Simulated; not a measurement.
# InGaP2 (zincblende [001] superlattice) (Pmm2): band gap by G0W0 on PBEsol

Wanted: the gap of InGaP2 (zincblende [001] superlattice) (Pmm2) with a many-body correction, and the time that it takes.

Method: PBEsol, then G0W0 on it, plane waves, PAW.

The structure was built from a prototype and need not be the compound's stable phase.

### 1. Set-up

It takes space group P-4m2 (No. 115, tetragonal). Conventional cell: a = 3.993 Å, b = 3.993 Å, c = 11.367 Å, α = 90.00°, β = 90.00°, γ = 90.00°. Nearest to Ga lie 4 P at 2.38 to 2.39 Å. Nearest to P lie 4 Ga at 2.39 Å. Nearest to P lie 2 Ga at 2.38 Å and 2 In at 2.52 Å. Nearest to In lie 4 P at 2.52 Å. P has 4 In at 2.52 Å nearest. It derives from GaP. Farther neighbours are not listed. That group holds within 0.01 Å; judged at 0.001 Å it is Pmm2 (No. 25).

The structure was relaxed with PBEsol. The runs that relaxed it are not among those shown.

The logs state that the PAW files were generated under PBE.

### 2. The PBEsol band structure

Levels along a band path and on the mesh show where this functional puts the band edges.

This step: DFT, PBEsol, plane waves, PAW; PAW set soft_1.

File input.yaml:

```yaml
crystal:
  lattice:
    - [3.9921846874, 0.0, 0.0]
    - [0.0, 3.9946131011, 0.0]
    - [0.0, 0.0, 11.367118017]
  atoms:
    - { symbol: Ga, position: [0.0, 0.0, 0.0584875526] }
    - { symbol: P, position: [0.5, 0.0, 0.1740143415] }
    - { symbol: Ga, position: [0.5, 0.5, 0.2893808615] }
    - { symbol: P, position: [0.0, 0.5, 0.4037060052] }
    - { symbol: In, position: [0.0, 0.0, 0.5392547433] }
    - { symbol: P, position: [0.5, 0.0, 0.673910065] }
    - { symbol: In, position: [0.5, 0.5, 0.8083718985] }
    - { symbol: P, position: [0.0, 0.5, 0.9441462251] }
kpoints:
  mp_grid: { grid: [6, 6, 2] }
  band_path:
    path:
      - [[0.0, 0.0, 0.0], [0.5, 0.0, 0.0], [0.5, 0.5, 0.0], [0.0, 0.5, 0.0], [0.0, 0.0, 0.0], [0.0, 0.0, 0.5], [0.5, 0.0, 0.5], [0.5, 0.5, 0.5], [0.0, 0.5, 0.5], [0.0, 0.0, 0.5]]
      - [[0.5, 0.0, 0.0], [0.5, 0.0, 0.5]]
      - [[0.0, 0.5, 0.0], [0.0, 0.5, 0.5]]
      - [[0.5, 0.5, 0.0], [0.5, 0.5, 0.5]]
    npoints: 10
hamiltonian:
  xc: pbesol
  pseudopotentials: { kind: paw, paw: { folder: soft_1 }, xc_functional: pbe }
scf:
  occupations: { method: fermi_dirac, width: 0.02 }
  n_extra_bands: 6
output:
  eigenvalues: true
  write_density: true
  write_potential: true
  elf: true
  volumetric_format: npy
```

The run is started by

```sh
> dft run input.yaml --threads 4 --pin off --max-ram 17510MiB --backend cpu --events-out ev --progress --plain --runs-dir out
```

Numbers of over 12 decimals in the logs are rounded to 6 here.

Output:

```text
scf.n_extra_bands = 6 over 36 filled bands (N_el = 72.0): the run solves 42 bands
Engine: dft, aarch64-unknown-linux-gnu
Pseudopotentials: kind: paw
Pseudopotential: Ga, paw, valence charge 13, recommended cutoff 420 eV (normal), soft_1/Ga.paw
Pseudopotential: P, paw, valence charge 5, recommended cutoff 420 eV (normal), soft_1/P.paw
Pseudopotential: In, paw, valence charge 13, recommended cutoff 420 eV (normal), soft_1/In.paw
Functional definition: PBEsol
  exchange = pbesol_x
  correlation = pbesol_c
Crystal: 8 atoms, lattice volume = 181.274 Å³
Basis set: ecut = 420 eV, 3549 PW (Γ)
Bands: 42, of which v1, the nominal top of the filled ones, is band 36 counted from 1 (35 counted from 0)
Symmetry: 4 space group operations
Space group: Pmm2 (ITA 25), of the structure as read, at distance tolerance 5.7e-5 Å
k-points: 32 of 72
Non-local potential: Ga, projectors of the file, l = 0: 2, l = 1: 2, l = 2: 3, l = 3: 1
Non-local potential: P, projectors of the file, l = 0: 2, l = 1: 2, l = 2: 1
Non-local potential: In, projectors of the file, l = 0: 2, l = 1: 2, l = 2: 2, l = 3: 1
PAW form: soft (Blöchl's): semilocal exchange-correlation on the pseudo side does not see the compensation charge
PAW frozen core: Ga, regenerated for the run's functional, and the local potential with it (the file was generated under x = pbe(κ = 0.804, μ = 0.219515), c = pbe(β = 0.066725))
PAW frozen core: P, regenerated for the run's functional, and the local potential with it (the file was generated under x = pbe(κ = 0.804, μ = 0.219515), c = pbe(β = 0.066725))
PAW frozen core: In, regenerated for the run's functional, and the local potential with it (the file was generated under x = pbe(κ = 0.804, μ = 0.219515), c = pbe(β = 0.066725))
PAW one-centre angular grid: Ga, 590 points (default); XC on 64 Gauss nodes
PAW one-centre angular grid: P, 110 points (default); XC on 64 Gauss nodes
PAW one-centre angular grid: In, 590 points (default); XC on 64 Gauss nodes
Initial density: superposition of atomic densities (chi_scale 0.1, normalization cell, long waves kept (reshape's long-wave potential 0.17 eV rms))
Initial wavefunctions: pseudopotential atomic-orbital guess
Functional: x = pbesol(κ = 0.804, μ = 0.123457), c = pbesol(β = 0.046)
SCF iter   1: F=—  HF=-21500.520590 eV  |F-HF|=—  |Δ(HF+E_count)|=         —  Δρ=3.83e-2  dr2=2.87e0  ethr=3.10e-3  ⟨swp⟩=9.1  Hψ=6181  notcnv=0
preconditioner: auto → Resta (q_TF=auto, 2.339 Å⁻¹)  ε∞=4.3  [insulator: Δε(μ)=1.183 eV  Ē_g=12.922 eV  σ=0.020 eV  W_gap=1.00  n_scr=48 (ndim 8)  ℏωp=23.4 eV  f_vac=0.000  D(μ)=0.00/eV (n_scr^D=0)  ε∞_Penn≈4.3]
SCF iter   2: F=—  HF=-21499.892928 eV  |F-HF|=—  |Δ(HF+E_count)|=   6.28e-1  Δρ=2.18e-2  dr2=6.96e-1  ethr=3.10e-3  ⟨swp⟩=2.4  Hψ=2048  notcnv=0  defer=55
SCF iter   3: F=—  HF=-21499.787753 eV  |F-HF|=—  |Δ(HF+E_count)|=   1.05e-1  Δρ=5.03e-3  dr2=4.94e-2  ethr=9.66e-4  ⟨swp⟩=2.3  Hψ=2594  notcnv=0  defer=55
SCF iter   4: F=—  HF=-21499.763716 eV  |F-HF|=—  |Δ(HF+E_count)|=   2.40e-2  Δρ=2.21e-3  dr2=1.09e-2  ethr=6.86e-5  ⟨swp⟩=3.0  Hψ=2711  notcnv=0  defer=55
SCF iter   5: F=—  HF=-21499.762553 eV  |F-HF|=—  |Δ(HF+E_count)|=   1.16e-3  Δρ=7.67e-4  dr2=1.44e-3  ethr=1.51e-5  ⟨swp⟩=2.0  Hψ=2578  notcnv=0  defer=55
SCF iter   6: F=—  HF=-21499.763754 eV  |F-HF|=—  |Δ(HF+E_count)|=   1.20e-3  Δρ=2.41e-4  dr2=1.25e-4  ethr=2.00e-6  ⟨swp⟩=3.0  Hψ=2561  notcnv=0  defer=55
SCF iter   7: F=—  HF=-21499.763815 eV  |F-HF|=—  |Δ(HF+E_count)|=   6.15e-5  Δρ=4.42e-5  dr2=6.64e-6  ethr=1.73e-7  ⟨swp⟩=2.0  Hψ=2117  notcnv=0  defer=55
SCF iter   8: F=—  HF=-21499.763817 eV  |F-HF|=—  |Δ(HF+E_count)|=   1.19e-6  Δρ=1.67e-5  dr2=8.84e-7  ethr=9.22e-9  ⟨swp⟩=3.1  Hψ=2554  notcnv=0  defer=55
SCF iter   9: F=-21499.763817 eV  HF=-21499.763817 eV  |F-HF|=7.44e-8  |Δ(HF+E_count)|=   7.49e-7  Δρ=5.11e-6  dr2=4.10e-8  ethr=1.39e-10  ⟨swp⟩=10.1  Hψ=5165  notcnv=0
SCF 1 converged in 9 iterations: F = -21499.763817 eV  dr2 = 4.10e-8
  greatest PAW one-centre occupation: 0.994 electrons in one spin orbital (limit 2), on the Ga atom at site 0 (counted from 0), in its partial waves of l = 2
NSCF: frozen V_eff on 124 k-points
SCF converged after 9 iterations
Free energy (F): -21499.763817 eV
Harris-Foulkes:  -21499.763817 eV  (|F-HF|=7.44e-8)
Internal energy: -21499.763817 eV  (E = F + TS)
E sigma→0 (E₀):  -21499.763817 eV
Fermi energy:    7.528771 eV
--- Per-component energies (eV) ---
  E_band       = -226.002561
  E_kinetic    = 936.586943
  E_local      = -6104.993080  (includes V_loc(G=0)·N_el)
  E_nonlocal   = 603.649191
  E_hartree    = 3138.454968
  E_xc         = -696.892690
  E_vxc        = -534.769752  (∫ρ·V_xc dr)
  E_paw        = -14355.416323  (= ΣΔE_a)
  E_vpaw       = -1403.382380  (= ΣTr[D̂ρ^β])
  E_aug_tail   = -0.000138  (compensation charges beyond the density's cutoff)
  E_ewald      = -5023.534839
  E_core_change = 2.382150  (= ΣΔE_core)
  E_smearing   = -0.000000  (= −TS)
  E_closure    = -0.000000  (closes the sum)
  Σ components = -21499.763817   (vs F -21499.763817, Δ=0.00e0)
--- Band table (eV; the first three rows and the last of 32) ---
  k-point 0: bands = [... 32 lower, 5.5864, 6.9083, 7.0395, 7.0459, 8.0004, 8.4333, 8.5285, 9.3939, ... 2 higher]
  k-point 1: bands = [... 32 lower, 6.2638, 6.2681, 6.6154, 6.6242, 8.4083, 8.4452, 9.2871, 9.5090, ... 2 higher]
  k-point 2: bands = [... 32 lower, 5.4967, 5.7084, 6.3863, 6.9471, 8.7381, 9.0669, 9.5494, 9.8939, ... 2 higher]
  k-point 31: bands = [... 32 lower, 4.1731, 4.1827, 4.2062, 4.2069, 9.4816, 9.5565, 9.5999, 9.6988, ... 2 higher]
```

Elapsed: 36 s, on 4 threads of Arm Neoverse N1, shared host; peak memory 0.83 GiB.

Numbers from this step:

* filled bands: 36
* gap: 0.9545 eV
* valence top at: Γ
* conduction bottom at: Γ
* least direct gap: 0.9545 eV

Over mesh and path the gap is 0.955 eV, direct, at k = Γ.

Electronic bands along the path, in eV, zero at the top of the highest nominally filled band:

```
    point  band 33  band 34  band 35  band 36  band 37  band 38  band 39  band 40
        Γ    -1.46    -0.14    -0.01     0.00     0.95     1.39     1.48     2.35
  halfway    -1.47    -1.22    -1.21    -0.24     1.84     2.23     2.54     2.77
        X    -1.12    -1.11    -0.81    -0.76     1.28     1.31     2.90     2.95
  halfway    -2.32    -2.29    -1.86    -1.82     2.66     2.68     3.00     3.07
        S    -2.57    -2.57    -2.56    -2.56     1.51     1.51     1.89     1.89
  halfway    -2.32    -2.29    -1.86    -1.82     2.66     2.68     3.00     3.07
        Y    -1.12    -1.11    -0.80    -0.75     1.28     1.32     2.90     2.96
  halfway    -1.47    -1.23    -1.20    -0.23     1.85     2.23     2.55     2.77
        Γ    -1.46    -0.14    -0.01     0.00     0.95     1.39     1.48     2.35
  halfway    -1.11    -0.75    -0.17    -0.16     1.32     1.41     1.66     2.30
        Z    -0.78    -0.78    -0.43    -0.42     1.36     1.40     2.24     2.46
  halfway    -0.81    -0.79    -0.58    -0.44     1.57     1.75     2.16     2.74
        U    -1.54    -1.51    -0.82    -0.76     2.00     2.01     2.53     2.57
  halfway    -2.08    -2.00    -1.90    -1.80     2.10     2.14     2.53     2.57
        R    -2.87    -2.86    -2.84    -2.84     2.44     2.51     2.55     2.65
  halfway    -2.08    -2.00    -1.90    -1.80     2.10     2.14     2.53     2.57
        T    -1.53    -1.51    -0.81    -0.76     2.01     2.02     2.54     2.58
  halfway    -0.81    -0.79    -0.58    -0.43     1.57     1.76     2.16     2.75
        Z    -0.78    -0.78    -0.43    -0.42     1.36     1.40     2.24     2.46
jump to X    -1.12    -1.11    -0.81    -0.76     1.28     1.31     2.90     2.95
  halfway    -1.47    -1.46    -0.82    -0.76     1.59     1.61     2.80     2.81
        U    -1.54    -1.51    -0.82    -0.76     2.00     2.01     2.53     2.57
jump to Y    -1.12    -1.11    -0.80    -0.75     1.28     1.32     2.90     2.96
  halfway    -1.47    -1.46    -0.80    -0.75     1.60     1.62     2.80     2.82
        T    -1.53    -1.51    -0.81    -0.76     2.01     2.02     2.54     2.58
jump to S    -2.57    -2.57    -2.56    -2.56     1.51     1.51     1.89     1.89
```

ELF in the ca plane at fractional y = 0.000, with atoms of Ga and P and In within 0.2 Å of it. It is the smooth field of the valence electrons, not physical close to the nuclei.

Ten even steps from '_' (0.00) to '@' (0.89), each cell a mean:
```
..____..::--::..________..::::::______::::--::..__________..::::
::::::--++##**--..________..::::::..::::==****==::..________..::
::--==**@@@@%%**==::______..::::::::--++%%@@%%##++::..______....
::==##@@@@##**####==..______....::--**@@@@##**####++::__________
..==##@@**....**%%**::__________..==##@@**....**%%**--__________
..==##%%==____++%%**--__________..==##%%==____**%%**--..________
..==##@@@@====##%%++::________..::--##@@%%++==##%%++::__________
::--++%%@@@@%%##**--________..::::::==##@@@@%%##**--..________..
::::::==##%%##++--..______..::::::::::--**%%##++--..________..::
::..__::--++==::________..::::::..__..::--==--::..________..::::
..__..__::::::__________..::::::______..::::..____________..::::
```
Columns run along c (11.4 Å), rows up along a (4.0 Å). Atoms in or near the plane, at fractional coordinates: Ga at (0.06, 0.00), P at (0.17, 0.50), In at (0.54, 0.00), P at (0.67, 0.50).

Electrostatic potential energy in the ca plane at fractional y = 0.000, with atoms of Ga and P and In within 0.2 Å of it. With pseudopotentials it is smooth inside the atoms' cores, unlike the true potential.

Values in eV, 6 rows by 16 columns, each cell a mean:
```
  5   7   2   9  11  11   9  -7 -28 -22   4  10  11  11  11   4
  4   2  -5  -3   9  11  10   6  -2   0  -5  -2   9  11  11   9
 10   0 -37 -33   4  11  11  10   9  -1 -36 -33   4  10  11  11
  9   2 -30 -27   5  11  11  10   8   1 -30 -26   5  10  11  10
  2   1   1   4  10  11  10   3 -11  -6   2   5  10  11  11   8
  8  10   2  10  11  11   9 -11 -30 -26   3  10  11  11  10   3
```
Columns run along c (11.4 Å; values clipped at the 3rd and 97th percentile), rows up along a (4.0 Å). Atoms in or near the plane, at fractional coordinates: Ga at (0.06, 0.00), P at (0.17, 0.50), In at (0.54, 0.00), P at (0.67, 0.50).

### 3. One-shot GW

G0W0 replaces the xc potential by a self-energy built once from the orbitals of the start. Levels are corrected in the window of bands that the input names, at points of the mesh.

This step: G0W0 on PBEsol, plane waves, PAW; PAW set soft_1.

input.yaml, the sections that differ from step 2:

```yaml
kpoints:
  mp_grid: { grid: [4, 4, 2] }
scf:
  occupations: { method: fixed }
gw:
  n_empty_bands: 351
  ecut_chi: 90.0
  qp_bands: [v2, c2]
  qp_kpoints: band_edges
  screening: { model: contour_deformation }
# crystal, hamiltonian: as in step 2
# output: removed
```

Output:

```text
[...]
Crystal: 8 atoms, lattice volume = 181.274 Å³
Basis set: ecut = 420 eV, 3549 PW (Γ)
Bands: 44, of which v1, the nominal top of the filled ones, is band 36 counted from 1 (35 counted from 0)
Symmetry: 4 space group operations
[...]
k-points: 18 of 32
[...]
SCF iter   1: F=—  HF=-21500.393470 eV  |F-HF|=—  |Δ(HF+E_count)|=         —  Δρ=3.85e-2  dr2=2.90e0  ethr=3.10e-3  ⟨swp⟩=6.0  Hψ=3024  notcnv=0  defer=92
[...]
SCF iter   9: F=-21499.604028 eV  HF=-21499.604028 eV  |F-HF|=3.34e-8  |Δ(HF+E_count)|=   3.82e-7  Δρ=4.90e-6  dr2=9.19e-8  ethr=1.39e-10  ⟨swp⟩=11.5  Hψ=3936  notcnv=0
SCF 1 converged in 9 iterations: F = -21499.604028 eV  dr2 = 9.19e-8
[...]
NSCF: frozen V_eff on 18 k-points
G₀W₀ screening: q 1/18
[... further progress lines ...]
SCF converged after 9 iterations
Free energy (F): -21499.604028 eV
[...]
Internal energy: -21499.604028 eV  (E = F + TS)
E sigma→0 (E₀):  -21499.604028 eV
Fermi energy:    7.061808 eV
[...]
--- Band table (eV; the first three rows and the last of 18) ---
  k-point 0: bands = [... 32 lower, 5.5979, 6.9200, 7.0554, 7.0618, 8.0100, 8.4382, 8.5372, 9.3981, ... 4 higher]
  k-point 1: bands = [... 32 lower, 6.2781, 6.2824, 6.6292, 6.6381, 8.4142, 8.4530, 9.2923, 9.5193, ... 4 higher]
  k-point 2: bands = [... 32 lower, 5.5902, 5.8301, 5.8535, 6.8287, 8.9017, 9.2880, 9.6005, 9.8262, ... 4 higher]
  k-point 17: bands = [... 32 lower, 4.1782, 4.1894, 4.2171, 4.2178, 9.4853, 9.5605, 9.6069, 9.7062, ... 4 higher]
--- G₀W₀: contour deformation, 7 samples at zero and on the imaginary axis and 1 off it, 32 q-points, 351 empty bands' worth ---
  eigenvalues of the whole cell's RPA ε∞ on this k-mesh (on a slab, of 1 + 4πα/V) = 15.9646, 19.8105, 19.8902; static W/v taken at q = 0 is 0.052190
  gw.qp_kpoints: band_edges: 10 of 18 stored k-points solved, in 1 pass; an edge of the gap read off the rows below is read off those points alone
    valence top: of the k-points left out ik 5 came nearest to being solved in a further pass, in band 36 (counted from 1, as in the quasiparticle table): it holds the edge there only if its correction is more favourable than any solved in that band by at least 0.759 eV; those differ by 0.089 eV
    conduction bottom: of the k-points left out ik 13 came nearest to being solved in a further pass, in band 37 (counted from 1, as in the quasiparticle table): it holds the edge there only if its correction is more favourable than any solved in that band by at least 0.762 eV; those differ by 0.286 eV
    ik  band        ε_KS         Σx   Σc(E_QP)       V_xc       Z   E_QP_lin       E_QP  E_QP is
     0    35      7.0554   -16.9129     1.3834   -15.2048  0.7495     6.7279     6.7307  root
     0    36      7.0618   -16.9111     1.3831   -15.2035  0.7495     6.7345     6.7373  root
     0    37      8.0100   -10.3509    -3.7783   -14.5330  0.7672     8.4185     8.4139  root
     0    38      8.4382    -6.8861    -3.8034   -10.8528  0.7748     8.6022     8.6016  root
     1    35      6.6292   -16.3667     1.4851   -14.5449  0.7474     6.2892     6.2925  root
     1    36      6.6381   -16.3642     1.4843   -14.5434  0.7473     6.2983     6.3016  root
     1    37      8.4142    -7.0692    -3.8137   -11.0856  0.7723     8.6180     8.6169  root
     1    38      8.4530    -7.7227    -3.7996   -11.7776  0.7688     8.7100     8.7083  root
     2    35      5.8535   -16.1109     1.8325   -13.8985  0.7405     5.4689     5.4737  root
     2    36      6.8287   -16.7510     1.4793   -14.9380  0.7479     6.4919     6.4950  root
     2    37      8.9017    -7.8469    -3.9018   -12.0041  0.7653     9.1590     9.1571  root
     2    38      9.2880    -9.0869    -4.0073   -13.4596  0.7581     9.6576     9.6534  root
     3    35      6.4743   -16.2746     1.3967   -14.5417  0.7485     6.1350     6.1382  root
     3    36      6.6319   -16.5024     1.5404   -14.6225  0.7465     6.2890     6.2924  root
     3    37      8.6265    -8.8326    -3.8575   -13.0371  0.7672     8.9770     8.9735  root
     3    38      8.8113    -8.5238    -3.9192   -12.7715  0.7664     9.1429     9.1398  root
     4    35      6.2554   -16.3390     1.7127   -14.2646  0.7433     5.8897     5.8938  root
     4    36      6.3050   -16.3654     1.7025   -14.3061  0.7438     5.9443     5.9482  root
     4    37      8.3384    -9.0892    -3.7809   -13.2101  0.7697     8.6815     8.6783  root
     4    38      8.3732    -9.0921    -3.8016   -13.2400  0.7695     8.7229     8.7196  root
     6    35      5.8457   -16.1121     1.8330   -13.8990  0.7405     5.4609     5.4657  root
     6    36      6.8219   -16.7535     1.4796   -14.9400  0.7479     6.4850     6.4881  root
     6    37      8.8955    -7.8422    -3.8997   -11.9964  0.7654     9.1519     9.1501  root
     6    38      9.2818    -9.0914    -4.0051   -13.4617  0.7580     9.6512     9.6470  root
     7    35      6.4758   -16.2743     1.3967   -14.5414  0.7485     6.1364     6.1396  root
     7    36      6.6232   -16.5050     1.5412   -14.6241  0.7466     6.2802     6.2835  root
     7    37      8.6224    -8.8375    -3.8553   -13.0398  0.7672     8.9729     8.9695  root
     7    38      8.8050    -8.5133    -3.9177   -12.7583  0.7664     9.1354     9.1323  root
     8    35      5.8843   -16.1789     1.6434   -14.1731  0.7441     5.5179     5.5219  root
     8    36      5.9382   -16.0711     1.6337   -14.0747  0.7439     5.5714     5.5755  root
     8    37      9.2202    -7.2306    -3.8570   -11.3355  0.7738     9.4698     9.4681  root
     8    38      9.7904    -8.5048    -4.1198   -12.9474  0.7620    10.1163    10.1131  root
    12    35      6.2440   -16.3428     1.7138   -14.2672  0.7433     5.8782     5.8822  root
    12    36      6.2988   -16.3664     1.7031   -14.3064  0.7438     5.9379     5.9419  root
    12    37      8.3319    -9.0899    -3.7793   -13.2089  0.7697     8.6748     8.6716  root
    12    38      8.3680    -9.0951    -3.7996   -13.2408  0.7695     8.7174     8.7141  root
    16    35      4.4961   -15.6424     2.2132   -13.0160  0.7254     4.0765     4.0831  root
    16    36      4.4961   -15.6424     2.2132   -13.0160  0.7254     4.0765     4.0831  root
    16    37      8.5587    -6.7733    -3.6724   -10.5637  0.7801     8.6771     8.6768  root
    16    38      8.5636    -6.7705    -3.6687   -10.5574  0.7803     8.6822     8.6819  root
```

The job ended after 9 min (4 threads; peak memory 2.6 GiB).

Numbers from this step:

```yaml
bands_summed: 387
rpa_eps_infinity_on_this_mesh_eigenvalues: 15.96, 19.81, 19.89
plane_waves_in_the_screening_matrix: 349
q_points_in_the_mesh: 32
g0w0_gap_over_the_corrected_points: 1.677 eV
k_of_the_valence_top: 0, 0, 0
k_of_the_conduction_bottom: 0, 0, 0
starting_gap_on_the_mesh: 0.9482 eV
z_at_the_valence_top: 0.7495
z_at_the_conduction_bottom: 0.7672
least_direct_g0w0_gap_over_the_corrected_points: 1.677 eV
```

Over 10 of 18 irreducible mesh points the G0W0 gap is 1.677 eV, direct, at k = Γ. The PBEsol gap of this run on the mesh is 0.948 eV. The two states that bound the G0W0 gap lie that far apart at the start, so the correction of the gap is 1.677 − 0.948 = +0.729 eV. The start of this run differs from the step before in mesh (6×6×2 and 4×4×2).

Labels follow the order of the start: v1 is the top filled band, c1 the lowest empty one; levels that stay degenerate share a row, the window can cut a multiplet, doubted levels are not marked in this list, bands outside the window were not corrected, and the list may be a part of the corrected levels. Levels before and after the correction, in eV, zero at the valence-band top of each column:

```
           conduction bottom  valence top
Kohn-Sham               0.95         0.00
     G0W0               1.68         0.00
```

```
           level  occupation  energy (eV)
Kohn-Sham   Γ v2           2       -0.006
Kohn-Sham   Γ v1           2        0.000
Kohn-Sham   Γ c1           0        0.948
Kohn-Sham   Γ c2           0        1.376
     G0W0   Γ v2           2       -0.007
     G0W0   Γ v1           2        0.000
     G0W0   Γ c1           0        1.677
     G0W0   Γ c2           0        1.864
```

The parts of the quasiparticle energy for the two states that bound the G0W0 gap, in eV on the run's own scale (QP = start + Σx + Σc − Vxc, with Σc at the quasiparticle energy):

```
             edge  k  band  start       Σx      Σc      Vxc      Z     QP
      valence top  Γ    36  7.062  −16.911   1.383  −15.204  0.750  6.737
conduction bottom  Γ    37  8.010  −10.351  −3.778  −14.533  0.767  8.414
```

(Part 1 of 2 ends here.)

[Paths, hosts, dates, memory and timing lines, banners, echoed tables and standing remarks are left out of the program output.]

[Logs are printed without paths, hosts, clocks, repeated set-up lines and the standing remarks that a program may print on its own settings, such as how far it seeks lower states.]

[Runs of the session that timed out or met a known fault of the program may be left out.]

[Cells called generated may have been cut or substituted from an entry of the Crystallography Open Database or the Materials Project.]

[Hosts, paths, dates, database ids (printed as entryN), source tags and the programs' standing remarks are cut or masked in the printed files.]

[Where an RPA ε∞ is given, it is that of the G0W0 mesh and is not shown converged in it. Names of k-points follow the symmetry that the program found, which can be lower than the space group named. Band edges on a path are those of the sampled points; other points can move an edge, and change direct to indirect where valleys lie close.]

[Hybrid gaps are those of their k-mesh and are not shown converged in it.]
